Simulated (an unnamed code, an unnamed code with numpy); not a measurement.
# Band extrema and thermoelectric coefficients of Ga4Sb3As (ordered alloy, x = 0.75, cubic ordering, run in its primitive cell, cell built by hand), part 2 of 2

How do electrons and holes move in Ga4Sb3As (ordered alloy, x = 0.75, cubic ordering, run in its primitive cell, cell built by hand)? Find the band edges, their curvature and the transport coefficients against doping.

unnamed code; DFT r2SCAN, scalar-relativistic, plane waves, PAW; PAW set soft_1.

So far, gap on the ground-state mesh (eV): step 2 (a first look on a coarse mesh) 0.214; step 3 (relaxing cell and atoms, k-mesh 6×6×6, smearing width 0.01 eV) 0.127. The relaxed cell has a = 6.021 Å (conventional setting).

The structure was built from a prototype and need not be the compound's stable phase.

## Step 4: Tight relaxation

The runs that follow take small differences, which need a base closer to rest than an ordinary relaxation gives.

The input, input.yaml:

```yaml
crystal:
  lattice:
    - [6.0205757149, 0.0, 0.0]
    - [0.0, 6.0205757149, 0.0]
    - [0.0, 0.0, 6.0205757149]
  atoms:
    - { symbol: Sb, position: [0.0, 0.0, 0.5] }
    - { symbol: Sb, position: [0.0, 0.5, 0.0] }
    - { symbol: Sb, position: [0.5, 0.0, 0.0] }
    - { symbol: As, position: [0.5, 0.5, 0.5] }
    - { symbol: Ga, position: [0.2588561427, 0.2588561427, 0.7411438573] }
    - { symbol: Ga, position: [0.2588561427, 0.7411438573, 0.2588561427] }
    - { symbol: Ga, position: [0.7411438573, 0.2588561427, 0.2588561427] }
    - { symbol: Ga, position: [0.7411438573, 0.7411438573, 0.7411438573] }
kpoints:
  mp_grid: { grid: [6, 6, 6] }
hamiltonian:
  xc: r2scan
  pseudopotentials: { kind: paw, paw: { folder: soft_1 } }
scf:
  occupations: { method: gaussian, width: 0.01 }
output:
  forces: true
  stress: true
  eigenvalues: true
relax:
  adjacent_minimum: "off"
  f_tol: 0.001
  max_steps: 60
  cell: { stress_tol: 0.01 }
```

The run is started by

```sh
dft run input.yaml --threads 4 --pin off --max-ram 9216MiB --backend cpu --events-out ev --progress --plain --runs-dir out
```

Numbers of over 12 decimals in the logs are rounded to 6 here.

Output:

```text
[...]
Crystal: 8 atoms, lattice volume = 218.230 Å³
Basis set: ecut = 500 eV, 5497 PW (Γ), exchange–correlation on 180×180×180 points (64 copies of the dense FFT grid, shifted against one another)
Bands: 68, of which v1, the nominal top of the filled ones, is band 56 counted from 1 (55 counted from 0)
Symmetry: 24 space group operations
[...]
- [0, 6.018828, 0]
    - [0, 0, 6.018828]
  atoms:
    - { symbol: Sb, position: [0, 0, 0.500000] }
    - { symbol: Sb, position: [0, 0.500000, 0] }
    - { symbol: Sb, position: [0.500000, 0, 0] }
    - { symbol: As, position: [0.500000, 0.500000, 0.500000] }
    - { symbol: Ga, position: [0.258914, 0.258914, 0.741086] }
    - { symbol: Ga, position: [0.258914, 0.741086, 0.258914] }
    - { symbol: Ga, position: [0.741086, 0.258914, 0.258914] }
    - { symbol: Ga, position: [0.741086, 0.741086, 0.741086] }
[key lines of the parts left out:]
SCF converged after 7 iterations
Free energy (F): -39525.388719 eV
Fermi energy:    7.668759 eV
P = ⅓ Tr σ = 0.0098 GPa (0.098 kbar)
```

It took 83 s on 4 threads of Intel Xeon at 2.50GHz (Skylake/Cascade Lake), shared host; peak memory 1.1 GiB.

Little changed from the start: no atom moved by 0.005 Å and no cell edge by 0.1 %.

This step gave:

| Property | Result |
| --- | --- |
| pressure | 0.009839 GPa |
| volume per atom | 27.25 Å³/atom |
| gap on the ground-state mesh | 0.1283 eV |
| direct gap on the ground-state mesh | 0.2986 eV |

For the gap on the ground-state mesh, step 3 gave 0.127 eV; this run, with other force threshold, gives 0.128 eV.

## Step 5: Bands over the whole zone

A mesh of 8×8×8 points at fixed density shows where the extrema lie and feeds the interpolation.

The input, input.yaml:

```yaml
crystal:
  lattice:
    - [6.0188275064, 0.0, 0.0]
    - [0.0, 6.0188275064, 0.0]
    - [0.0, 0.0, 6.0188275064]
  atoms:
    - { symbol: Sb, position: [0.0, 0.0, 0.5] }
    - { symbol: Sb, position: [0.0, 0.5, 0.0] }
    - { symbol: Sb, position: [0.5, 0.0, 0.0] }
    - { symbol: As, position: [0.5, 0.5, 0.5] }
    - { symbol: Ga, position: [0.2589136339, 0.2589136339, 0.7410863661] }
    - { symbol: Ga, position: [0.2589136339, 0.7410863661, 0.2589136339] }
    - { symbol: Ga, position: [0.7410863661, 0.2589136339, 0.2589136339] }
    - { symbol: Ga, position: [0.7410863661, 0.7410863661, 0.7410863661] }
kpoints:
  mp_grid: { grid: [6, 6, 6] }
  band_path:
    path:
      - [[0.0, 0.0, 0.0], [0.0, 0.5, 0.0], [0.5, 0.5, 0.0], [0.0, 0.0, 0.0], [0.5, 0.5, 0.5], [0.0, 0.5, 0.0]]
      - [[0.5, 0.5, 0.5], [0.5, 0.5, 0.0]]
    npoints: 8
hamiltonian:
  xc: r2scan
  pseudopotentials: { kind: paw, paw: { folder: soft_1 } }
scf:
  occupations: { method: gaussian, width: 0.01 }
  n_extra_bands: 14
output:
  eigenvalues: true
  boltztrap: { nscf_kmesh: [8, 8, 8] }
checkpoint:
  read: start.run
  write: ck
  compress: false
  write_wavefunctions: false
  write_every: 100000
```

Output:

```text
[...]
Crystal: 8 atoms, lattice volume = 218.040 Å³
Basis set: ecut = 500 eV, 5497 PW (Γ), exchange–correlation on 180×180×180 points (64 copies of the dense FFT grid, shifted against one another)
Bands: 70, of which v1, the nominal top of the filled ones, is band 56 counted from 1 (55 counted from 0)
Symmetry: 24 space group operations
[...]
k-points: 20 of 216 (time reversal used)
[...]
SCF iter   3: F=-39525.388719 eV  HF=-39525.388719 eV  |F-HF|=9.60e-10  |Δ(HF+E_count)|=   1.35e-9  Δρ=7.21e-7  dr2=5.66e-10  dr2_τ=5.51e-11  ethr=1.71e-12  ⟨swp⟩=1.1  Hψ=3717  notcnv=0
SCF 1 converged in 3 iterations: F = -39525.388719 eV  dr2 = 5.66e-10
[...]
NSCF: frozen V_eff on 50 k-points
[...]
SCF converged after 3 iterations
Free energy (F): -39525.388719 eV
[...]
Internal energy: -39525.388719 eV  (E = F + TS)
E sigma→0 (E₀):  -39525.388719 eV
Fermi energy:    7.668756 eV
[...]
--- Band table (eV; the first three rows and the last of 20) ---
  k-point 0: bands = [... 52 lower, 4.9838, 7.6042, 7.6042, 7.6042, 7.9028, 8.8726, 8.8726, 8.8726, ... 10 higher]
  k-point 1: bands = [... 52 lower, 5.0124, 6.3555, 7.2518, 7.2518, 8.7236, 9.0715, 9.3759, 9.3759, ... 10 higher]
  k-point 2: bands = [... 52 lower, 5.3015, 5.3015, 6.5730, 6.5730, 8.8720, 9.6303, 10.0387, 10.3682, ... 10 higher]
  k-point 19: bands = [... 52 lower, 6.5350, 6.5350, 6.7304, 6.7304, 7.7325, 8.6079, 8.6079, 8.6079, ... 10 higher]
```

Wall time 68 s (4 threads); peak memory 1.3 GiB.

Electronic bands along the path, in eV, zero at the Fermi level of the run; v1 is the highest filled band, c1 the lowest empty one:

```csv
point,v4,v3,v2,v1,c1,c2,c3,c4
Γ,-2.69,-0.07,-0.07,-0.07,0.23,1.20,1.20,1.20
halfway,-2.54,-2.02,-0.75,-0.75,1.12,1.87,2.02,2.25
X,-2.02,-2.02,-1.59,-1.59,1.43,1.64,2.89,3.14
halfway,-2.36,-2.31,-1.51,-1.27,2.27,2.63,2.85,3.00
M,-1.60,-1.60,-1.24,-1.01,1.96,2.17,2.58,2.58
halfway,-2.46,-2.39,-1.45,-0.37,1.53,1.91,2.35,2.35
Γ,-2.69,-0.07,-0.07,-0.07,0.23,1.20,1.20,1.20
halfway,-2.27,-2.05,-0.76,-0.76,0.99,1.92,1.92,1.97
R,-1.13,-1.13,-0.94,-0.94,0.06,0.94,0.94,0.94
halfway,-1.90,-1.70,-1.65,-1.33,1.59,2.09,2.59,2.77
X,-2.02,-2.02,-1.59,-1.59,1.43,1.64,2.89,3.14
jump to R,-1.13,-1.13,-0.94,-0.94,0.06,0.94,0.94,0.94
halfway,-1.54,-1.54,-1.19,-0.97,1.16,1.89,2.00,2.00
M,-1.60,-1.60,-1.24,-1.01,1.96,2.17,2.58,2.58
```

On this path the gap is indirect, 0.13 eV, with the valence top at Γ and the conduction bottom at R. The least direct gap is 0.30 eV.

## Step 6: Curvature at the band edges

The curvature is taken from levels at small steps around each extremum, in 13 directions and at two step lengths.

input.yaml, the sections that differ from step 5:

```yaml
kpoints:
  mp_grid: { grid: [6, 6, 6] }
output:
  eigenvalues: true
  eigenstates:
    kpoints:
      - [-0.5, -0.5, -0.5]
      - [-0.492336591, -0.5, -0.5]
      - [-0.5, -0.492336591, -0.5]
      - [-0.5, -0.5, -0.492336591]
      - [-0.494581151, -0.494581151, -0.5]
      - [-0.494581151, -0.505418849, -0.5]
      - [-0.494581151, -0.5, -0.494581151]
      - [-0.494581151, -0.5, -0.505418849]
      [... 151 more points cut here ...]
# crystal, hamiltonian, scf, checkpoint: as in step 5
```

Output:

```text
[...]
Crystal: 8 atoms, lattice volume = 218.040 Å³
Basis set: ecut = 500 eV, 5497 PW (Γ), exchange–correlation on 180×180×180 points (64 copies of the dense FFT grid, shifted against one another)
Bands: 70, of which v1, the nominal top of the filled ones, is band 56 counted from 1 (55 counted from 0)
Symmetry: 24 space group operations
[...]
k-points: 20 of 216 (time reversal used)
[...]
SCF iter   3: F=-39525.388719 eV  HF=-39525.388719 eV  |F-HF|=9.60e-10  |Δ(HF+E_count)|=   1.35e-9  Δρ=7.21e-7  dr2=5.66e-10  dr2_τ=5.51e-11  ethr=1.71e-12  ⟨swp⟩=1.1  Hψ=3717  notcnv=0
SCF 1 converged in 3 iterations: F = -39525.388719 eV  dr2 = 5.66e-10
[...]
SCF converged after 3 iterations
Free energy (F): -39525.388719 eV
[...]
Internal energy: -39525.388719 eV  (E = F + TS)
E sigma→0 (E₀):  -39525.388719 eV
Fermi energy:    7.668756 eV
[...]
--- Band table (eV; the first three rows and the last of 20) ---
  k-point 0: bands = [... 52 lower, 4.9838, 7.6042, 7.6042, 7.6042, 7.9028, 8.8726, 8.8726, 8.8726, ... 10 higher]
  k-point 1: bands = [... 52 lower, 5.0124, 6.3555, 7.2518, 7.2518, 8.7236, 9.0715, 9.3759, 9.3759, ... 10 higher]
  k-point 2: bands = [... 52 lower, 5.3015, 5.3015, 6.5730, 6.5730, 8.8720, 9.6303, 10.0387, 10.3682, ... 10 higher]
  k-point 19: bands = [... 52 lower, 6.5350, 6.5350, 6.7304, 6.7304, 7.7325, 8.6079, 8.6079, 8.6079, ... 10 higher]
```

It took 2.8 min on 4 threads; peak memory 2 GiB.

Numbers from this step:

* gap: 0.1283 eV
* least direct gap at the extrema: 0.2986 eV

Principal masses from central differences at 0.008 and 0.03 1/Å; none where several bands meet, where no mass tensor could be fitted or where the gap at the point is too small for a parabola. Band extrema:

```csv
band,point,k1,k2,k3,valleys in the zone,degeneracy,E - E_VBM (eV),direct gap there (eV),m1 (m_e),m2 (m_e),m3 (m_e),DOS mass of one valley (m_e),conductivity mass (m_e),non-parabolicity (1/eV)
conduction,R,-0.5,-0.5,-0.5,1,1,0.1283,1.002,0.13,0.13,0.13,0.13,0.13,-
conduction,Γ,0,0,0,1,1,0.2986,0.2986,0.0212,0.0212,0.0212,0.0212,0.0212,3.4
valence,Γ,0,0,0,1,3,0,0.2986,-,-,-,-,-,-
```

Cartesian directions of the cell. Directional masses, by row:

```csv
band,point,branch from the edge,offset from the edge (eV),m along 100 (m_e),m along 010 (m_e),m along 001 (m_e),m along 110 (m_e),m along 101 (m_e),m along 011 (m_e),m along 111 (m_e)
conduction,R,1,0,0.13,0.13,0.13,0.13,0.13,0.13,0.13
conduction,Γ,1,0,0.0212,0.0212,0.0212,0.0212,0.0212,0.0212,0.0212
valence,Γ,1,0,0.279,0.279,0.279,1.84,1.84,1.84,0.644
valence,Γ,2,0,0.279,0.279,0.279,0.279,0.279,0.279,0.644
valence,Γ,3,0,0.0202,0.0202,0.0202,0.0191,0.0191,0.0191,0.0187
```

Band alignment, in eV, zero at the valence-band maximum:

```csv
,energy (eV)
conduction R,0.13
conduction Γ,0.30
valence Γ,0.00
valence Γ,0.00
valence Γ,0.00
```

The refined gap is 0.128 eV, within a few meV of the value on the ground-state mesh. The valence top is threefold here, which spin–orbit coupling would split.

## Step 7: Boltzmann transport at constant relaxation time

The bands are interpolated by star functions and summed on a fine mesh. With rigid bands and one relaxation time τ, the Seebeck coefficient is free of τ and the conductivities scale with it.

This step: DFT r2SCAN, scalar-relativistic, plane waves, PAW; PAW set soft_1 (unnamed code with numpy post-processing).

Numbers from this step:

```
hole density-of-states mass at 300 K     : 0.654 m_e, all valleys
electron density-of-states mass at 300 K : 0.134 m_e, all valleys; rough where light
gap used                                 : 0.1283 eV
```

Rigid bands, constant relaxation time; rows that the mesh does not resolve are left out; x, y and z agree. Transport, by row, the first 40 of 42 rows:

```csv
T (K),"doping (cm^-3, + holes)",mu - E_VBM (eV),S x (uV/K),sigma/tau x (1/(Ω m s)),kappa_e/tau x (W/(m K s)),S² sigma/tau x (W/(m K² s)),"R_H, B along z (cm³/C)",Lorenz number (1e-8 V²/K²),conductivity mass (m_e),minority/majority carriers,mean S with tau ~ 1/DOS (uV/K)
300,-1.00e21,1.093,-26.2,8.33e19,6.27e14,5.71e10,-0.00495,2.51,0.338,5.70e-21,6
300,-3.00e20,0.7809,-27.5,3.14e19,2.36e14,2.38e10,-0.0199,2.5,0.269,3.40e-15,-0.5
300,-1.00e20,0.5391,-27.4,1.40e19,9.94e13,1.05e10,-0.0763,2.38,0.202,1.20e-10,-3.8
300,-1.00e18,0.1323,-203.6,2.19e17,3.01e12,9.07e9,-5.35,4.59,-,0.074,-186.3
300,1.00e18,0.0639,317,1.14e17,4.77e12,1.15e10,3.66,13.9,-,0.091,-157.7
300,3.00e18,0.0369,365.3,2.66e17,3.44e12,3.55e10,2.66,4.3,0.321,0.012,97.7
300,1.00e19,0.0034,292.3,8.41e17,5.83e12,7.19e10,0.864,2.31,0.335,9.80e-4,168
300,3.00e19,-0.0316,214.7,2.44e18,1.47e13,1.12e11,0.273,2.01,0.347,8.50e-5,132.3
300,1.00e20,-0.0825,130.3,7.95e18,4.48e13,1.35e11,0.0733,1.88,0.354,3.50e-6,103.4
300,3.00e20,-0.1716,59.8,2.33e19,1.62e14,8.32e10,0.0221,2.31,0.363,3.80e-8,34
300,1.00e21,-0.3477,42.7,7.16e19,5.30e14,1.30e11,0.00589,2.47,0.394,1.20e-11,16.2
600,-1.00e21,1.078,-47.3,8.26e19,1.27e15,1.85e11,-0.00496,2.56,0.341,4.70e-11,14.8
600,-3.00e20,0.7693,-48.1,3.14e19,4.80e14,7.28e10,-0.02,2.54,0.269,6.20e-8,5.6
600,-1.00e20,0.5269,-60.5,1.35e19,1.94e14,4.94e10,-0.0751,2.39,0.209,2.00e-5,-11
600,-3.00e19,0.334,-102.3,4.79e18,6.83e13,5.02e10,-0.236,2.37,0.177,0.0028,-46
600,-1.00e19,0.2232,-134.7,1.89e18,4.42e13,3.42e10,-0.574,3.91,-,0.067,-98
600,-3.00e18,0.1653,-91.2,1.09e18,5.94e13,9.04e9,-0.802,9.11,-,0.42,-140.5
600,-1.00e18,0.1479,-45.1,9.59e17,6.71e13,1.95e9,-0.743,11.7,-,0.75,-152.9
600,-1.00e17,0.1404,-18.5,9.22e17,7.01e13,3.17e8,-0.678,12.7,-,0.97,-157.6
600,1.00e17,0.1387,-12.3,9.15e17,7.07e13,1.38e8,-0.66,12.9,-,0.97,-158.5
600,1.00e18,0.1315,17.1,8.93e17,7.31e13,2.62e8,-0.569,13.6,-,0.76,-162.3
600,3.00e18,0.1167,83.8,8.85e17,7.56e13,6.22e9,-0.33,14.2,-,0.45,-166.8
600,1.00e19,0.0781,233.2,1.13e18,6.65e13,6.16e10,0.201,9.78,-,0.12,-141
600,3.00e19,0.0224,269.8,2.50e18,5.22e13,1.82e11,0.209,3.49,0.344,0.016,19
600,1.00e20,-0.055,195.9,7.85e18,9.83e13,3.01e11,0.0698,2.09,0.36,0.0011,119.8
600,3.00e20,-0.157,121,2.29e19,3.09e14,3.35e11,0.0221,2.25,0.37,5.10e-5,70.3
600,1.00e21,-0.337,76.5,7.20e19,1.01e15,4.22e11,0.00603,2.35,0.391,4.70e-7,36
900,-3.00e20,0.749,-73.8,3.10e19,7.41e14,1.69e11,-0.0203,2.65,0.272,2.40e-5,5.5
900,-1.00e20,0.5059,-92.6,1.30e19,2.96e14,1.12e11,-0.0735,2.52,0.216,0.0017,-22.3
900,-3.00e19,0.3144,-122.3,4.98e18,1.70e14,7.44e10,-0.21,3.8,-,0.061,-70.1
900,-1.00e19,0.2265,-82.1,3.00e18,2.19e14,2.02e10,-0.285,8.1,-,0.38,-104.9
900,-3.00e18,0.1945,-31.3,2.62e18,2.50e14,2.56e9,-0.258,10.6,-,0.75,-117.9
900,-1.00e18,0.1858,-12.9,2.56e18,2.58e14,4.23e8,-0.241,11.2,-,0.91,-121.1
900,-1.00e17,0.1819,-4.2,2.54e18,2.61e14,44300000,-0.231,11.4,-,0.99,-122.5
900,1.00e17,0.1811,-2.2,2.53e18,2.62e14,12500000,-0.229,11.5,-,0.99,-122.8
900,1.00e18,0.1773,6.7,2.51e18,2.64e14,1.12e8,-0.219,11.7,-,0.91,-124
900,3.00e18,0.1691,26.9,2.48e18,2.70e14,1.80e9,-0.194,12.1,-,0.76,-126.4
900,1.00e19,0.1428,96.1,2.51e18,2.78e14,2.32e10,-0.0982,12.3,-,0.42,-131.1
900,3.00e19,0.0871,214.1,3.26e18,2.47e14,1.50e11,0.0603,8.41,-,0.12,-111.9
900,1.00e20,-0.01,234.4,7.93e18,2.21e14,4.36e11,0.0595,3.1,0.36,0.012,29.8
```

Mean of the diagonal. Table of Seebeck coefficient by p-type doping:

```csv
p-type doping (cm^-3),300 K (μV/K),600 K (μV/K),900 K (μV/K)
1.0e17,-,-12.3,-2.2
1.0e18,317,17.1,6.7
3.0e18,365,83.8,26.9
1.0e19,292,233,96.1
3.0e19,215,270,214
1.0e20,130,196,234
3.0e20,59.8,121,170
1.0e21,42.7,76.5,106
```

The density of states has structure finer than the step of the table below, so its rows give means over 0.1 eV, whole bins alone (the curve runs from -1.5 to 1.62 eV). Peaks (eV: height): -1.44: 4.56, -1.16: 4.7, -0.94: 6.11, 1.56: 3.85.

Table of density of states by energy, zero at the valence-band maximum; means over each step:

energy (eV), density of states (states/eV/cell) and a bar:
```
     -1.4       4.02 ###########################
     -1.3       3.78 #########################
     -1.2       4.00 ##########################
     -1.1       3.40 ######################
     -1.0       4.55 ##############################
     -0.9       4.27 ############################
     -0.8       2.38 ################
     -0.7       1.87 ############
     -0.6       1.69 ###########
     -0.5       1.62 ###########
     -0.4       1.51 ##########
     -0.3       1.03 #######
     -0.2       0.60 ####
     -0.1       0.48 ###
      0.0       0.05 
      0.1       0.00 
      0.2       0.02 
      0.3       0.04 
      0.4       0.07 
      0.5       0.10 #
      0.6       0.14 #
      0.7       0.20 #
      0.8       0.29 ##
      0.9       0.39 ###
      1.0       0.56 ####
      1.1       0.86 ######
      1.2       1.48 ##########
      1.3       2.00 #############
      1.4       2.47 ################
      1.5       3.16 #####################
```

The hot, lightly doped rows show conduction by both carriers. Its onset is set by the gap, which a semilocal level does not get right.

Settings: bands on 8×8×8 points, 274 star functions (5 a point), sums on 55×55×55; no shift of the gap.

The thermal density-of-states mass of electrons, 0.13 mₑ, agrees with 0.13 mₑ from the curvature and the valley count.

## Step 8: Outcome

```json
{
 "gap": "0.128 eV, indirect",
 "valence-band maximum": "Γ",
 "conduction-band minimum": "R",
 "electron masses (mₑ)": "0.13, 0.13, 0.13",
 "hole masses along [100], from the top branch down (mₑ)": "0.279, 0.279, 0.0202",
 "hole masses along [111], from the top branch down (mₑ)": "0.644, 0.644, 0.0187",
 "Seebeck coefficient at 300 K, p-type 1e19 cm⁻³ (x, y, z)": "292, 292, 292 µV/K"
}
```

Ga4Sb3As (ordered alloy, x = 0.75, cubic ordering, run in its primitive cell, cell built by hand) has an indirect gap of 0.13 eV at this level, from Γ to R. The conduction valley is nearly isotropic. A second conduction valley lies only 0.170 eV higher and fills at high doping or temperature. The valence top is 3-fold degenerate, so holes have several branches whose masses depend on direction. Spin–orbit coupling, left out here, would split a branch off, which lowers the hole density of states and the p-type Seebeck coefficient. At 1e20 cm⁻³ and 300 K the power factor over τ is larger for holes, by a factor of 13; equal relaxation times are assumed, which favours heavy bands. At low doping and high temperature, carriers excited across this gap cut the Seebeck coefficient and raise the Lorenz number. Semilocal functionals usually give gaps that are too small, and light masses that are too light along with them. Spin–orbit coupling is left out, which can shift and split bands of the heavier elements. The PAW files were made for PBE, whichever functional acts on the valence electrons. One small ordered cell stands for the alloy; a random alloy has other splittings and another bowing.

[Launcher and loader lines and one remark on files are left out of these logs.]

[Logs are printed without paths, hosts, clocks, repeated set-up lines and the standing remarks that a program may print on its own settings, such as how far it seeks lower states.]

[Hosts, paths, dates, database ids (printed as entryN), source tags and the programs' standing remarks are cut or masked in the printed files.]
